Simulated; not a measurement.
# Os(0001) / 5.0 Å vacuum / Os(0001): how fine must the k-mesh be?

A convergence test of the meshes for Os(0001) / 5.0 Å vacuum / Os(0001).

Calculated with an electronic-structure code; plane-wave DFT, PBE, PAW files; density and current solved under bias between two reservoirs (Landauer), atoms on ideal sites.

Report form: the programs' logs are mostly left out.

## (1) The structure

The cell holds 24 atoms: 24 Os. Its edges and angles: a = 2.734 Å, b = 2.734 Å, c = 66.517 Å, α = 90.0°, β = 90.0°, γ = 120.0°. It derives from Os. Regions: left lead, 12 atoms (12 Os); right lead, 12 atoms (12 Os). Vacuum lies along c.

## (2) Transmission mesh of span 12 Å

This rung takes 5×5 points for the density and 6×6 for the transmission; the ladder names a rung by the width, 12 Å, that the transmission's count times the spacing of lattice rows has to reach. The coarsest rung comes first, to see how wrong a quick look can be.

Input file input.yaml:

```yaml
crystal:
  lattice:
    - [2.7341, 0.0, 0.0]
    - [-1.36705, 2.3678000565, 0.0]
    - [0.0, 0.0, 66.5167]
  atoms:
    - { symbol: Os, position: [0.3333333333, 0.6666666667, 0.10523673] }
    - { symbol: Os, position: [0.6666666667, 0.3333333333, 0.1377075231] }
    - { symbol: Os, position: [0.3333333333, 0.6666666667, 0.1701783161] }
    - { symbol: Os, position: [0.6666666667, 0.3333333333, 0.2026491092] }
    - { symbol: Os, position: [0.3333333333, 0.6666666667, 0.2351199022] }
    - { symbol: Os, position: [0.6666666667, 0.3333333333, 0.2675906953] }
    - { symbol: Os, position: [0.3333333333, 0.6666666667, 0.3000614883] }
    - { symbol: Os, position: [0.6666666667, 0.3333333333, 0.3325322814] }
    - { symbol: Os, position: [0.3333333333, 0.6666666667, 0.3650030744] }
    - { symbol: Os, position: [0.6666666667, 0.3333333333, 0.3974738675] }
    - { symbol: Os, position: [0.3333333333, 0.6666666667, 0.4299446605] }
    - { symbol: Os, position: [0.6666666667, 0.3333333333, 0.4624154536] }
    - { symbol: Os, position: [0.6666666667, 0.3333333333, 0.5375845464] }
    - { symbol: Os, position: [0.3333333333, 0.6666666667, 0.5700553395] }
    - { symbol: Os, position: [0.6666666667, 0.3333333333, 0.6025261325] }
    - { symbol: Os, position: [0.3333333333, 0.6666666667, 0.6349969256] }
    - { symbol: Os, position: [0.6666666667, 0.3333333333, 0.6674677186] }
    - { symbol: Os, position: [0.3333333333, 0.6666666667, 0.6999385117] }
    - { symbol: Os, position: [0.6666666667, 0.3333333333, 0.7324093047] }
    - { symbol: Os, position: [0.3333333333, 0.6666666667, 0.7648800978] }
    - { symbol: Os, position: [0.6666666667, 0.3333333333, 0.7973508908] }
    - { symbol: Os, position: [0.3333333333, 0.6666666667, 0.8298216839] }
    - { symbol: Os, position: [0.6666666667, 0.3333333333, 0.8622924769] }
    - { symbol: Os, position: [0.3333333333, 0.6666666667, 0.89476327] }
kpoints:
  mp_grid: { grid: [5, 5, 1] }
hamiltonian:
  xc: pbe
scf:
  occupations: { method: fermi_dirac, width: 0.1 }
  max_iter: 80
output:
  current_voltage:
    leads: [[5, 7], [17, 19]]
    bias: [0.5]
    kmesh: [6, 6]
    de: 0.036
    electrode_ends: [11, 12]
  write_potential: true
  write_density: true
  volumetric_format: npy
```

On the command line:

```console
dft run input.yaml --threads 4 --pin off --max-ram 15360MiB --backend cpu --events-out ev --progress --plain --runs-dir out
```

Run time: 2.2 min. Hardware: 4 threads of Arm Neoverse V1, shared host; peak memory 2.3 GiB.

The run finished; it serves as a test, and its numbers are not taken as the result.

## (3) Transmission mesh of span 25 Å

This rung takes 8×8 points for the density and 12×12 for the transmission; the ladder names a rung by the width, 25 Å, that the transmission's count times the spacing of lattice rows has to reach.

input.yaml: that of step 2 with these lines changed.

```diff
@@ -31,3 +31,3 @@
 kpoints:
-  mp_grid: { grid: [5, 5, 1] }
+  mp_grid: { grid: [8, 8, 1] }
 hamiltonian:
@@ -41,3 +41,3 @@
     bias: [0.5]
-    kmesh: [6, 6]
+    kmesh: [12, 12]
     de: 0.036
```

Run time: 4.4 min. Hardware: 4 threads; peak memory 2.7 GiB; 16 min of CPU time.

The run finished; it serves as a test, and its numbers are not taken as the result.

## (4) Transmission mesh of span 50 Å

This rung takes 8×8 points for the density and 22×22 for the transmission; the ladder names a rung by the width, 50 Å, that the transmission's count times the spacing of lattice rows has to reach.

input.yaml: that of step 3 with these lines changed.

```diff
@@ -41,3 +41,3 @@
     bias: [0.5]
-    kmesh: [12, 12]
+    kmesh: [22, 22]
     de: 0.036
```

Run time: 5.5 min. Hardware: 4 threads; peak memory 2.7 GiB.

This step gave:

- free energy: -273224.7032 eV
- energy at zero smearing: -273224.4382 eV
- Fermi energy: 19.09 eV
- conductance at 0 V: 1.22e14 S/m²
- conductance at 0 V per cell: 0.1019 G₀
- current at 0.5 V: 2.60e-6 A
- voltage drop at 0.5 V: 0.4467 V
- cell area: 6.474 Å²
- I/V at the lowest positive bias, per cell: 0.06721 G₀

Cell area 6.474 Å². Current through one cell, I against bias:

| bias (V) | current through one cell, I (μA) |
| --- | --- |
| 0.000 | 0 |
| 0.500 | 2.60 |

Curves for up to five of the biases; the window between the two Fermi levels is ±V/2. The transmission per spin, zone mean by energy, zero at the mean Fermi level; read off at these points:

| energy (eV) | 0 V | 0.5 V |
| --- | --- | --- |
| -0.540 | - | 0.0787 |
| -0.504 | - | 0.0860 |
| -0.468 | - | 0.0881 |
| -0.432 | - | 0.0864 |
| -0.396 | - | 0.0860 |
| -0.360 | - | 0.0918 |
| -0.324 | - | 0.0984 |
| -0.288 | 0.106 | 0.0899 |
| -0.252 | 0.104 | 0.0877 |
| -0.216 | 0.100 | 0.0878 |
| -0.180 | 0.112 | 0.0840 |
| -0.144 | 0.121 | 0.0816 |
| -0.108 | 0.111 | 0.0776 |
| -0.072 | 0.109 | 0.0777 |
| -0.036 | 0.103 | 0.0723 |
| 0.000 | 0.0992 | 0.0615 |
| 0.036 | 0.103 | 0.0579 |
| 0.072 | 0.0923 | 0.0561 |
| 0.108 | 0.0934 | 0.0556 |
| 0.144 | 0.0699 | 0.0524 |
| 0.180 | 0.0734 | 0.0508 |
| 0.216 | 0.0530 | 0.0535 |
| 0.252 | 0.0489 | 0.0512 |
| 0.288 | 0.0706 | 0.0503 |
| 0.324 | - | 0.0668 |
| 0.360 | - | 0.0558 |
| 0.396 | - | 0.0484 |
| 0.432 | - | 0.0432 |
| 0.468 | - | 0.0433 |
| 0.504 | - | 0.0367 |
| 0.540 | - | 0.0354 |

Open channels of the leads at 0 V, zone mean against energy, zero at the Fermi level:

```
energy (eV)  channels left  channels right
     -0.288           1.21            1.21
     -0.252           1.19            1.19
     -0.216           1.19            1.19
     -0.180           1.19            1.19
     -0.144           1.24            1.24
     -0.108           1.31            1.31
     -0.072           1.28            1.28
     -0.036           1.26            1.26
      0.000           1.24            1.24
      0.036           1.24            1.24
      0.072           1.23            1.23
      0.108           1.18            1.18
      0.144           1.15            1.15
      0.180           1.16            1.16
      0.216           1.16            1.16
      0.252           1.14            1.14
      0.288           1.14            1.14
```

Hartree potential energy less that at 0 V, planar mean, 0.5 V against z:

| z (Å) | Hartree potential energy less that at 0 V, planar mean, 0.5 V (eV) |
| --- | --- |
| 2 | 0.0948 |
| 4 | 0.190 |
| 6 | 0.252 |
| 8 | 0.251 |
| 10 | 0.251 |
| 12 | 0.249 |
| 14 | 0.247 |
| 16 | 0.242 |
| 18 | 0.236 |
| 20 | 0.230 |
| 22 | 0.219 |
| 24 | 0.209 |
| 26 | 0.206 |
| 28 | 0.210 |
| 30 | 0.216 |
| 32 | 0.184 |
| 34 | -0.0964 |
| 36 | -0.216 |
| 38 | -0.197 |
| 40 | -0.215 |
| 42 | -0.227 |
| 44 | -0.230 |
| 46 | -0.232 |
| 48 | -0.237 |
| 50 | -0.241 |
| 52 | -0.245 |
| 54 | -0.248 |
| 56 | -0.250 |
| 58 | -0.251 |
| 60 | -0.251 |
| 62 | -0.214 |
| 64 | -0.123 |
| 66 | -0.0268 |

The biased cycles converged, and the potential of a lead differs from one period to the next by at most 67 meV, more than the few hundredths of an eV wanted.

## (5) Transmission mesh of span 90 Å

This rung takes 12×12 points for the density and 40×40 for the transmission; the ladder names a rung by the width, 90 Å, that the transmission's count times the spacing of lattice rows has to reach.

input.yaml: that of step 4 with these lines changed.

```diff
@@ -31,3 +31,3 @@
 kpoints:
-  mp_grid: { grid: [8, 8, 1] }
+  mp_grid: { grid: [12, 12, 1] }
 hamiltonian:
@@ -41,3 +41,3 @@
     bias: [0.5]
-    kmesh: [22, 22]
+    kmesh: [40, 40]
     de: 0.036
```

It took 12 min on 4 threads; peak memory 3.3 GiB.

This step gave:

```yaml
free_energy: -273224.4298 eV
energy_at_zero_smearing: -273224.1487 eV
fermi_energy: 19.15 eV
conductance_at_0_v: 1.10e14 S/m²
conductance_at_0_v_per_cell: 0.09220 G₀
current_at_0p5_v: 2.47e-6 A
voltage_drop_at_0p5_v: 0.4685 V
i_v_at_the_lowest_positive_bias_per_cell: 0.06366 G₀
```

Cell area 6.474 Å². Current through one cell, I against bias:

| bias (V) | current through one cell, I (μA) |
| --- | --- |
| 0.000 | 0 |
| 0.500 | 2.47 |

Curves for up to five of the biases; the window between the two Fermi levels is ±V/2. The transmission per spin, zone mean by energy, zero at the mean Fermi level; read off at these points:

```csv
energy (eV),0 V,0.5 V
-0.540,-,0.0932
-0.504,-,0.0918
-0.432,-,0.0853
-0.396,-,0.0972
-0.324,-,0.0814
-0.288,0.109,0.0820
-0.216,0.109,0.0765
-0.180,0.0980,0.0730
-0.144,0.0983,0.0718
-0.072,0.0897,0.0662
-0.036,0.100,0.0646
0.000,0.0964,0.0629
0.036,0.0851,0.0624
0.072,0.0832,0.0605
0.144,0.0895,0.0535
0.180,0.0753,0.0505
0.216,0.0749,0.0504
0.288,0.0655,0.0508
0.324,-,0.0459
0.396,-,0.0429
0.432,-,0.0448
0.504,-,0.0427
0.540,-,0.0419
```

The open channels of the leads at 0 V, zone mean by energy, zero at the Fermi level:

```csv
energy (eV),channels left,channels right
-0.288,1.22,1.22
-0.252,1.21,1.21
-0.216,1.20,1.20
-0.180,1.28,1.28
-0.144,1.27,1.27
-0.108,1.23,1.23
-0.072,1.22,1.22
-0.036,1.18,1.18
0.000,1.18,1.18
0.036,1.17,1.17
0.072,1.17,1.17
0.108,1.15,1.15
0.144,1.21,1.21
0.180,1.23,1.23
0.216,1.23,1.23
0.252,1.22,1.22
0.288,1.18,1.18
```

Table of Hartree potential energy less that at 0 V, planar mean, 0.5 V by z:

```
z (Å)  Hartree potential energy less that at 0 V, planar mean, 0.5 V (eV)
    2                                                              0.0955
    4                                                               0.191
    6                                                               0.252
    8                                                               0.251
   10                                                               0.251
   12                                                               0.250
   14                                                               0.248
   16                                                               0.245
   18                                                               0.242
   20                                                               0.240
   22                                                               0.234
   24                                                               0.233
   26                                                               0.230
   28                                                               0.229
   30                                                               0.229
   32                                                               0.187
   34                                                              -0.143
   36                                                              -0.233
   38                                                              -0.222
   40                                                              -0.228
   42                                                              -0.235
   44                                                              -0.234
   46                                                              -0.234
   48                                                              -0.239
   50                                                              -0.242
   52                                                              -0.245
   54                                                              -0.248
   56                                                              -0.249
   58                                                              -0.250
   60                                                              -0.250
   62                                                              -0.214
   64                                                              -0.122
   66                                                             -0.0259
```

The conductance at 0 V is 1.1e14 S/m², 9.5 % under the 1.2e14 S/m² of the last finished run.

## (6) The ladder

This step: plane-wave DFT, PBE, PAW files; density and current solved under bias between two reservoirs (Landauer), atoms on ideal sites; current against the mesh across the current.

Table of current at 0.5 V by span of the transmission's mesh:

```csv
span of the transmission's mesh (Å),current at 0.5 V (μA)
12.0,2.19
25.0,2.78
50.0,2.60
90.0,2.47
```

Table of conductance at 0 V by span of the transmission's mesh:

```csv
span of the transmission's mesh (Å),conductance at 0 V (S/m²)
12.0,9.0e13
25.0,1.3e14
50.0,1.2e14
90.0,1.1e14
```

## (7) What came out

```json
{"current at 0.5 V, least span asked of the mesh across the current 50 Å": "2.604 µA", "current at 0.5 V, least span asked of the mesh across the current 90 Å": "2.466 µA"}
```

What this shows: Over the ladder the current at 0.5 V spans 27 %. Against the dearest finished run (12 min), the cheapest (2.2 min) is 11 % off in the current and the next-dearest (5.5 min) 5.6 %. The dearest run is a reference, not a converged limit. Both meshes change along the ladder, but the two middle rungs share the density's mesh: between them the current moves by 6.5 %, the effect of the transmission's mesh alone. On every other k-point the current of the dearest run differs by up to 0.96 % (at 0.5 V), a sign, though no proof, that the mesh serves. The drop across the junction at 0.5 V runs from 0.434 to 0.469 V, and the leads' misfit from 50 to 80 meV. Spin-orbit coupling is left out, which matters for Os.

[Logs are printed without paths, hosts, clocks, repeated set-up lines and the standing remarks that a program may print on its own settings, such as how far it seeks lower states.]

[Hosts, paths, dates, database ids (printed as entryN), source tags and the programs' standing remarks are cut or masked in the printed files.]
